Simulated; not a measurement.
## Functionals and the couplings of MgRh (Pm-3m)

Do a meta-GGA, a Hubbard U or exact exchange strengthen the electron–phonon matrix elements of MgRh (Pm-3m)?

Method: DFT PBEsol, scalar-relativistic, plane waves, PAW, in the first sound run; inputs show where later runs differ.

### Step 1. Set-up

Symmetry: Pm-3m, No. 221, cubic system. Conventional cell: a = 3.099 Å, b = 3.099 Å, c = 3.099 Å, α = 90.00°, β = 90.00°, γ = 90.00°. Nearest to Mg lie 8 Rh at 2.68 Å. Nearest to Rh lie 8 Mg at 2.68 Å. Farther neighbours are not listed.

As a file:

```cif
data_structure
_symmetry_space_group_name_H-M 'P 1'
_symmetry_Int_Tables_number 1
_cell_length_a 3.0992
_cell_length_b 3.0992
_cell_length_c 3.0992
_cell_angle_alpha 90.000
_cell_angle_beta 90.000
_cell_angle_gamma 90.000
_cell_volume 29.77
loop_
_atom_site_label
_atom_site_type_symbol
_atom_site_fract_x
_atom_site_fract_y
_atom_site_fract_z
_atom_site_occupancy
Mg1 Mg 0.00000 0.00000 0.00000 1
Rh2 Rh 0.50000 0.50000 0.50000 1
```

### Step 2. Relaxing cell and atoms

The structure is brought to rest under this functional.

input.yaml

```yaml
crystal:
  lattice:
    - [3.0992, 0.0, 0.0]
    - [0.0, 3.0992, 0.0]
    - [0.0, 0.0, 3.0992]
  atoms:
    - { symbol: Mg, position: [0.0, 0.0, 0.0] }
    - { symbol: Rh, position: [0.5, 0.5, 0.5] }
kpoints:
  mp_grid: { grid: [10, 10, 10] }
hamiltonian:
  xc: pbesol
scf:
  occupations: { method: gaussian, width: 0.1 }
output:
  forces: true
  stress: true
  eigenvalues: true
relax:
  adjacent_minimum: "off"
  f_tol: 0.005
  max_steps: 80
  cell: { stress_tol: 0.05 }
```

Launch:

```bash
dft run input.yaml --threads 8 --pin off --max-ram 20480MiB --backend cpu --events-out ev --progress --plain --runs-dir out
```

Numbers of over 12 decimals in the logs are rounded to 6 here.

What it wrote:

```text
[the first part of the log is left out]
  E_xc         = -250.306015
  E_vxc        = -316.498262  (∫ρ·V_xc dr)
  E_paw        = -3805.802762  (= ΣΔE_a)
  E_vpaw       = -299.214815  (= ΣTr[D̂ρ^β])
  E_aug_tail   = 0.000851  (compensation charges beyond the density's cutoff)
  E_ewald      = -3214.134667
  E_core_change = 0.335062  (= ΣΔE_core)
  E_smearing   = -0.005930  (= −TS)
  E_closure    = 0.000000  (closes the sum)
  Σ components = -8251.557141   (vs F -8251.557141, Δ=0.00e0)
--- Forces (eV/Å), atoms counted from 1 ---
  atom   1  Mg     0.00000000    -0.00000000     0.00000000
  atom   2  Rh     0.00000000    -0.00000000     0.00000000
  max |Σ_I F_I| component: 3.47e-29 eV/Å
--- Stress (GPa, compression-positive) ---
       -0.005555      -0.000000      -0.000000
       -0.000000      -0.005555      -0.000000
       -0.000000      -0.000000      -0.005555
  P = ⅓ Tr σ = -0.0056 GPa (-0.056 kbar)
--- Band table (eV; the first three rows and the last of 56) ---
  k-point 0: bands = ["-63.1529", "-59.4806", "-31.0661", "-31.0661", "-31.0661", "-26.4175", "-26.4175", "-26.4175", "6.9743", "11.0722", "11.0722", "13.8636", "13.8636", "13.8636", "22.4425", "22.4425", "22.4425", "25.6208"]
  k-point 1: bands = ["-63.1522", "-59.4804", "-31.0753", "-31.0651", "-31.0651", "-26.4206", "-26.4176", "-26.4176", "7.1537", "11.1169", "11.1561", "13.7430", "13.7430", "13.8771", "21.2612", "22.7051", "22.7051", "25.3785"]
  k-point 2: bands = ["-63.1506", "-59.4802", "-31.0993", "-31.0625", "-31.0625", "-26.4288", "-26.4180", "-26.4180", "7.6708", "11.2374", "11.3686", "13.4497", "13.4497", "13.9128", "19.3174", "23.4126", "23.4126", "24.7715"]
  k-point 55: bands = ["-63.1339", "-59.4758", "-31.1423", "-31.1423", "-31.1423", "-26.4446", "-26.4446", "-26.4446", "10.8893", "10.8893", "10.8893", "14.8122", "14.8122", "18.6552", "18.6552", "18.6552", "21.6482", "23.3392"]
--- Relaxed structure (3 steps of the walk, 3 accepted, 1 SCFs on fresh bases) ---
  F+E_penalty+E_count = -8251.55714149 eV   max|allowed force component| = 1.630e-29 eV/Å   (the final SCF, on the basis selected at the relaxed cell)
  cell:  # Å, volume = 29.3073 Å³
    - [3.083131, 0, 0.0]
    - [0, 3.083131, 0.0]
    - [0, 0.0, 3.083131]
  atoms:
    - { symbol: Mg, position: [0, 0, 0] }
    - { symbol: Rh, position: [0.500000, 0.500000, 0.500000] }
```

Run time: 2 s. Hardware: 8 threads of AMD EPYC 7B13 (Zen 3), shared host; peak memory 0.42 GiB; 9.4 s of CPU time.

Step by step:

| step | energy less that of the first step (eV) | largest force component (eV/Å) | pressure (GPa) | volume (Å³) |
| --- | --- | --- | --- | --- |
| 1 | 0.0000 | 0.0000 | -1.93 | 29.77 |
| 2 | -0.0029 | 0.0000 | 0.32 | 29.23 |
| 3 | -0.0029 | 0.0000 | -0.01 | 29.31 |
| 4 | -0.0028 | 0.0000 | -0.01 | 29.31 |

The log counts 1 steps on a newly chosen plane-wave basis, not all of them marked here; energy and pressure can jump at such steps.

| conventional cell, symmetrised | before | after | change |
| --- | --- | --- | --- |
| a (Å) | 3.099 | 3.083 | -0.5 % |
| b (Å) | 3.099 | 3.083 | -0.5 % |
| c (Å) | 3.099 | 3.083 | -0.5 % |
| volume (Å³/atom) | 14.88 | 14.65 | -1.5 % |

The relaxed structure:

```cif
data_structure
_symmetry_space_group_name_H-M 'P 1'
_symmetry_Int_Tables_number 1
_cell_length_a 3.0831
_cell_length_b 3.0831
_cell_length_c 3.0831
_cell_angle_alpha 90.000
_cell_angle_beta 90.000
_cell_angle_gamma 90.000
_cell_volume 29.31
loop_
_atom_site_label
_atom_site_type_symbol
_atom_site_fract_x
_atom_site_fract_y
_atom_site_fract_z
_atom_site_occupancy
Mg1 Mg 0.00000 0.00000 0.00000 1
Rh2 Rh 0.50000 0.50000 0.50000 1
```

Numbers from this step:

| Quantity | Value |
| --- | --- |
| pressure | -0.005555 GPa |
| volume per atom | 14.65 Å³/atom |
| metallic on mesh | yes |
| gap on the k-mesh | 0 eV |

The largest force is now zero by symmetry and the largest stress component 0.0056 GPa, small enough for phonons.

### Step 3. Couplings at the supercell's wavevectors: Gaussian smearing of 0.3 eV

Displaced supercells give the couplings at their own wavevectors under any functional, without linear response.

input.yaml

```yaml
crystal:
  lattice:
    - [3.0831309472, 0.0, 0.0]
    - [0.0, 3.0831309472, 0.0]
    - [0.0, 0.0, 3.0831309472]
  atoms:
    - { symbol: Mg, position: [0.0, 0.0, 0.0] }
    - { symbol: Rh, position: [0.5, 0.5, 0.5] }
kpoints:
  mp_grid: { grid: [8, 8, 8] }
hamiltonian:
  xc: pbesol
scf:
  occupations: { method: gaussian, width: 0.3 }
output:
  eigenvalues: true
phonons:
  method: fd
  supercell: [2, 2, 2]
  temperatures: { t_max: 1000, t_step: 50 }
  qpath:
    path:
      - [[0.0, 0.0, 0.0], [0.0, 0.5, 0.0], [0.5, 0.5, 0.0], [0.0, 0.0, 0.0], [0.5, 0.5, 0.5], [0.0, 0.5, 0.0]]
      - [[0.5, 0.5, 0.5], [0.5, 0.5, 0.0]]
    npoints: 10
  commensurate_couplings: { mesh: [16, 16, 16] }
```

What it wrote:

```text
[...]
Crystal: 16 atoms, lattice volume = 234.458 Å³
Basis set: ecut = 420 eV, 4625 PW (Γ), exchange–correlation on 90×90×90 points (8 copies of the dense FFT grid, shifted against one another)
Bands: 144, of which v1, the nominal top of the filled ones, is band 108 counted from 1 (107 counted from 0)
Symmetry: 384 space group operations
k-points: 10 of 64
[...]
SCF iter   1: F=—  HF=-66012.652102 eV  |F-HF|=—  |Δ(HF+E_count)|=         —  Δρ=2.32e-7  dr2=5.40e-11  ethr=1.00e-12  ⟨swp⟩=3.4  Hψ=3588  notcnv=0
[...]
SCF iter   2: F=-66012.652102 eV  HF=-66012.652102 eV  |F-HF|=1.46e-11  |Δ(HF+E_count)|=  1.46e-11  Δρ=9.90e-8  dr2=9.12e-12  ethr=1.00e-12  ⟨swp⟩=5.7  Hψ=4362  notcnv=0
SCF 1 converged in 2 iterations: F = -66012.652102 eV  dr2 = 9.12e-12
[...]
Crystal: 2 atoms, lattice volume = 29.307 Å³
Basis set: ecut = 420 eV, 587 PW (Γ), exchange–correlation on 48×48×48 points (8 copies of the dense FFT grid, shifted against one another)
Bands: 18, of which v1, the nominal top of the filled ones, is band 14 counted from 1 (13 counted from 0)
Symmetry: 48 space group operations
k-points: 35 of 512
[...]
SCF iter   1: F=—  HF=-8251.583252 eV  |F-HF|=—  |Δ(HF+E_count)|=         —  Δρ=7.08e-3  dr2=1.04e-2  ethr=1.77e-3  ⟨swp⟩=4.3  Hψ=2547  notcnv=0
[...]
SCF iter   7: F=-8251.581513 eV  HF=-8251.581513 eV  |F-HF|=1.82e-11  |Δ(HF+E_count)|=  1.51e-10  Δρ=3.20e-7  dr2=2.95e-11  ethr=1.00e-12  ⟨swp⟩=2.0  Hψ=2042  notcnv=0
SCF 2 converged in 7 iterations: F = -8251.581513 eV  dr2 = 2.95e-11
[...]
NSCF: frozen V_eff on 165 k-points
phonons: the bands overlap, so this run is a metal and interpolates without the dipole-dipole term. If the crystal is really an insulator or semiconductor, its LO-TO splitting is missing
Symmetry: 6 space group operations
k-points: 13 of 64 (time reversal used)
iter 1 solved again at ethr=4.92e-8 eV; its pass at ethr=3.10e-3 eV (dr2=1.06e-4 eV) is discarded
[...]
SCF iter   8: F=-66012.652079 eV  HF=-66012.652079 eV  |F-HF|=0.00e0  |Δ(HF+E_count)|=  1.46e-11  Δρ=5.27e-8  dr2=3.37e-12  ethr=1.00e-12  ⟨swp⟩=5.0  Hψ=6663  notcnv=0
SCF 3 converged in 8 iterations: F = -66012.652079 eV  dr2 = 3.37e-12
[...]
Symmetry: 4 space group operations
k-points: 21 of 64 (time reversal used)
[...]
SCF iter   9: F=-66012.652080 eV  HF=-66012.652080 eV  |F-HF|=1.46e-11  |Δ(HF+E_count)|=    0.00e0  Δρ=2.15e-8  dr2=9.53e-13  ethr=1.00e-12  ⟨swp⟩=4.5  Hψ=9748  notcnv=0
SCF 4 converged in 9 iterations: F = -66012.652080 eV  dr2 = 9.53e-13
[...]
SCF converged after 2 iterations
Free energy (F): -66012.652102 eV
[...]
Internal energy: -66012.101894 eV  (E = F + TS)
E sigma→0 (E₀):  -66012.376998 eV
Entropy (-TS):   -0.550208 eV (-34.388 meV/atom)
Fermi energy:    14.048977 eV
[...]
--- Band table (eV; the first three rows and the last of 10) ---
  k-point 0: bands = [... 104 lower, 14.7468, 14.7468, 14.7468, 14.7468, 14.7468, 14.7562, 14.7562, 14.7562, ... 32 higher]
  k-point 1: bands = [... 104 lower, 13.9803, 14.1053, 14.4593, 14.4593, 14.7653, 14.8093, 15.4792, 15.4792, ... 32 higher]
  k-point 2: bands = [... 104 lower, 13.8131, 13.8131, 13.9289, 13.9289, 14.7872, 14.7872, 15.7555, 15.7555, ... 32 higher]
  k-point 9: bands = [... 104 lower, 13.0938, 13.0938, 13.0938, 13.0938, 13.0938, 13.0938, 13.0938, 13.0938, ... 32 higher]
--- Phonons: 2 displaced members + reference (amplitude 0.0025 Å, Σ member SCF iterations 17) ---
  symmetry images taken by strict's conditions (phonons.symmetry_images: auto; settled by the electron–phonon couplings asked for (phonons.commensurate_couplings))
  ASR residual: 5.557e-4 → 0.000e0 eV/Å²; symmetrization residual: 7.091e-6 eV/Å²
  largest component of a force at the reference: 4.0e-28 eV/Å
  ASR residual per site (eV/Å²): 5.44e-5 5.56e-4
  Γ frequencies (cm⁻¹): 0.00 0.00 0.00 286.59 286.59 286.59
  density of states and harmonic sums: on the 20×20×20 q-mesh, interpolated from the force constants of a 2×2×2 supercell (no non-analytic term)
  largest difference from the sums on the solved wave vectors: F 6.94e-2 eV, S 1.02e-4 and C_V 3.23e-5 eV/K
  zero-point energy: 0.075729 eV/cell   skipped modes (ω ≤ 0): 3   left out of the sums: 6.25e-5 of the cell's modes: C_V's classical limit lies that fraction below 3 k_B per atom; for a crystal, a wire or a layer, F and S can be off by more, and a phonons.interpolated_qmesh denser along its periods is the remedy for the sampling
--- Electron–phonon couplings at the supercell's wavevectors ---
  state of the undisplaced supercell: not shown to be the lowest
  width 0.196 eV: 0.6998 states/eV per spin and cell of the deck; 1.2 effective pairs of levels carry the sum of the wavevector with the fewest (too few for a mean over the Fermi surface: type a denser kpoints.mp_grid, or phonons.commensurate_couplings.mesh where the run serves it)
[...]
the sum of the mean-square elements of a wavevector's modes changes by up to 1553 % from one width to the next
  largest symmetry spillage (the part of a state that a symmetry operation carries out of the states read, times the state's relative weight): 4.7e-15; largest part of a state at the Fermi level at other wavevectors: 3.3e-15; largest part that the displaced supercells' bands leave out of one (if empty, times its weight): 2.4e-6; largest element of a rigid motion over the largest of one site's: 3.0e-14
--- Electron–phonon couplings at the supercell's wavevectors, on the mesh [16, 16, 16] ---
  state of the deck's cell: not shown to be the lowest (behind its own solve no lower one is searched for)
  the Fermi level of this mesh's own levels, counted from the SCF's: 0.0402 eV
[...]
```

Elapsed: 15 s, on 8 threads; peak memory 1.9 GiB.

Numbers from this step:

```
zero point energy                                                              : 0.07573 eV/cell
share of imaginary modes in the plain interpolation between solved wavevectors : 0
highest frequency, solved or plainly interpolated                              : 330.7 cm⁻¹
Debye temperature (second moment)                                              : 418 K
```

At the supercell's wavevectors; few wavevectors, no converged lambda. Couplings at the supercell's wavevectors:

| channel | q1 | q2 | q3 | star | mode | omega (meV) | lambda, width 0.196 eV | lambda, width 0.393 eV | <D²> (eV/Å)², width 0.196 eV | <D²> (eV/Å)², width 0.393 eV |
| --- | --- | --- | --- | --- | --- | --- | --- | --- | --- | --- |
| 1 | 0 | 0 | 0 | 1 | 4 | 35.53 | 1.40e-5 | 1.40e-4 | 5.60e-5 | 9.26e-4 |
| 1 | 0 | 0 | 0 | 1 | 5 | 35.53 | 1.40e-5 | 1.40e-4 | 5.60e-5 | 9.26e-4 |
| 1 | 0 | 0 | 0 | 1 | 6 | 35.53 | 1.40e-5 | 1.40e-4 | 5.60e-5 | 9.26e-4 |
| 1 | 0 | 0 | 0.5 | 3 | 1 | 17.17 | 0.001729 | 0.01088 | 0.01299 | 0.08637 |
| 1 | 0 | 0 | 0.5 | 3 | 2 | 17.17 | 0.001729 | 0.01088 | 0.01299 | 0.08637 |
| 1 | 0 | 0 | 0.5 | 3 | 3 | 17.17 | 0.08167 | 0.0532 | 0.6136 | 0.4222 |
| 1 | 0 | 0 | 0.5 | 3 | 4 | 31.98 | 0.002486 | 0.00616 | 0.0153 | 0.04004 |
| 1 | 0 | 0 | 0.5 | 3 | 5 | 31.98 | 0.002486 | 0.00616 | 0.0153 | 0.04004 |
| 1 | 0 | 0 | 0.5 | 3 | 6 | 39.92 | 0.1159 | 0.06343 | 1.112 | 0.6429 |
| 1 | 0 | 0.5 | 0.5 | 3 | 1 | 7.982 | 0.3154 | 0.4868 | 0.4636 | 0.6351 |
| 1 | 0 | 0.5 | 0.5 | 3 | 2 | 7.982 | 0.3154 | 0.4868 | 0.4636 | 0.6351 |
| 1 | 0 | 0.5 | 0.5 | 3 | 3 | 18.78 | 0.002337 | 0.01386 | 0.02751 | 0.1448 |
| 1 | 0 | 0.5 | 0.5 | 3 | 4 | 31.61 | 5.68e-4 | 0.001029 | 0.004475 | 0.007197 |
| 1 | 0 | 0.5 | 0.5 | 3 | 5 | 41 | 8.42e-4 | 0.001471 | 0.01246 | 0.01934 |
| 1 | 0 | 0.5 | 0.5 | 3 | 6 | 41 | 8.42e-4 | 0.001471 | 0.01246 | 0.01934 |
| 1 | 0.5 | 0.5 | 0.5 | 1 | 1 | 16.81 | 0.04624 | 0.1792 | 0.9838 | 1.527 |
| 1 | 0.5 | 0.5 | 0.5 | 1 | 2 | 16.81 | 0.04624 | 0.1792 | 0.9838 | 1.527 |
| 1 | 0.5 | 0.5 | 0.5 | 1 | 3 | 16.81 | 0.04624 | 0.1792 | 0.9838 | 1.527 |
| 1 | 0.5 | 0.5 | 0.5 | 1 | 4 | 39.51 | 0.003273 | 0.01067 | 0.09082 | 0.1186 |
| 1 | 0.5 | 0.5 | 0.5 | 1 | 5 | 39.51 | 0.003273 | 0.01067 | 0.09082 | 0.1186 |
| 1 | 0.5 | 0.5 | 0.5 | 1 | 6 | 39.51 | 0.003273 | 0.01067 | 0.09082 | 0.1186 |

At the supercell's wavevectors; few wavevectors, no converged lambda. The same on a denser k mesh:

| channel | q1 | q2 | q3 | star | mode | omega (meV) | lambda, width 0.196 eV | lambda, width 0.393 eV | <D²> (eV/Å)², width 0.196 eV | <D²> (eV/Å)², width 0.393 eV |
| --- | --- | --- | --- | --- | --- | --- | --- | --- | --- | --- |
| 1 | 0 | 0 | 0 | 1 | 4 | 35.53 | 7.81e-5 | 1.64e-4 | 3.27e-4 | 0.001194 |
| 1 | 0 | 0 | 0 | 1 | 5 | 35.53 | 7.81e-5 | 1.64e-4 | 3.27e-4 | 0.001194 |
| 1 | 0 | 0 | 0 | 1 | 6 | 35.53 | 7.81e-5 | 1.64e-4 | 3.27e-4 | 0.001194 |
| 1 | 0 | 0 | 0.5 | 3 | 1 | 17.17 | 0.006214 | 0.01464 | 0.04937 | 0.1195 |
| 1 | 0 | 0 | 0.5 | 3 | 2 | 17.17 | 0.006214 | 0.01464 | 0.04937 | 0.1195 |
| 1 | 0 | 0 | 0.5 | 3 | 3 | 17.17 | 0.06468 | 0.04561 | 0.514 | 0.3724 |
| 1 | 0 | 0 | 0.5 | 3 | 4 | 31.98 | 0.002721 | 0.005709 | 0.01771 | 0.03817 |
| 1 | 0 | 0 | 0.5 | 3 | 5 | 31.98 | 0.002721 | 0.005709 | 0.01771 | 0.03817 |
| 1 | 0 | 0 | 0.5 | 3 | 6 | 39.92 | 0.06268 | 0.05336 | 0.6361 | 0.5562 |
| 1 | 0 | 0.5 | 0.5 | 3 | 1 | 7.982 | 0.2456 | 0.4433 | 0.3506 | 0.5667 |
| 1 | 0 | 0.5 | 0.5 | 3 | 2 | 7.982 | 0.2456 | 0.4433 | 0.3506 | 0.5667 |
| 1 | 0 | 0.5 | 0.5 | 3 | 3 | 18.78 | 0.009233 | 0.01783 | 0.1056 | 0.1825 |
| 1 | 0 | 0.5 | 0.5 | 3 | 4 | 31.61 | 0.001447 | 0.001331 | 0.01106 | 0.009117 |
| 1 | 0 | 0.5 | 0.5 | 3 | 5 | 41 | 0.001443 | 0.001633 | 0.02075 | 0.02103 |
| 1 | 0 | 0.5 | 0.5 | 3 | 6 | 41 | 0.001443 | 0.001633 | 0.02075 | 0.02103 |
| 1 | 0.5 | 0.5 | 0.5 | 1 | 1 | 16.81 | 0.1347 | 0.1961 | 2.441 | 1.812 |
| 1 | 0.5 | 0.5 | 0.5 | 1 | 2 | 16.81 | 0.1347 | 0.1961 | 2.441 | 1.812 |
| 1 | 0.5 | 0.5 | 0.5 | 1 | 3 | 16.81 | 0.1347 | 0.1961 | 2.441 | 1.812 |
| 1 | 0.5 | 0.5 | 0.5 | 1 | 4 | 39.51 | 0.001965 | 0.006789 | 0.04642 | 0.08182 |
| 1 | 0.5 | 0.5 | 0.5 | 1 | 5 | 39.51 | 0.001965 | 0.006789 | 0.04642 | 0.08182 |
| 1 | 0.5 | 0.5 | 0.5 | 1 | 6 | 39.51 | 0.001965 | 0.006789 | 0.04642 | 0.08182 |

Among the solved wavevectors the lowest mode, translations apart, is 64.4 cm⁻¹, so these are real on this k mesh.

(Part 1 of 2 ends here.)

[Logs are printed without paths, hosts, clocks, repeated set-up lines and the standing remarks that a program may print on its own settings, such as how far it seeks lower states.]

[Hosts, paths, dates, database ids (printed as entryN), source tags and the programs' standing remarks are cut or masked in the printed files.]
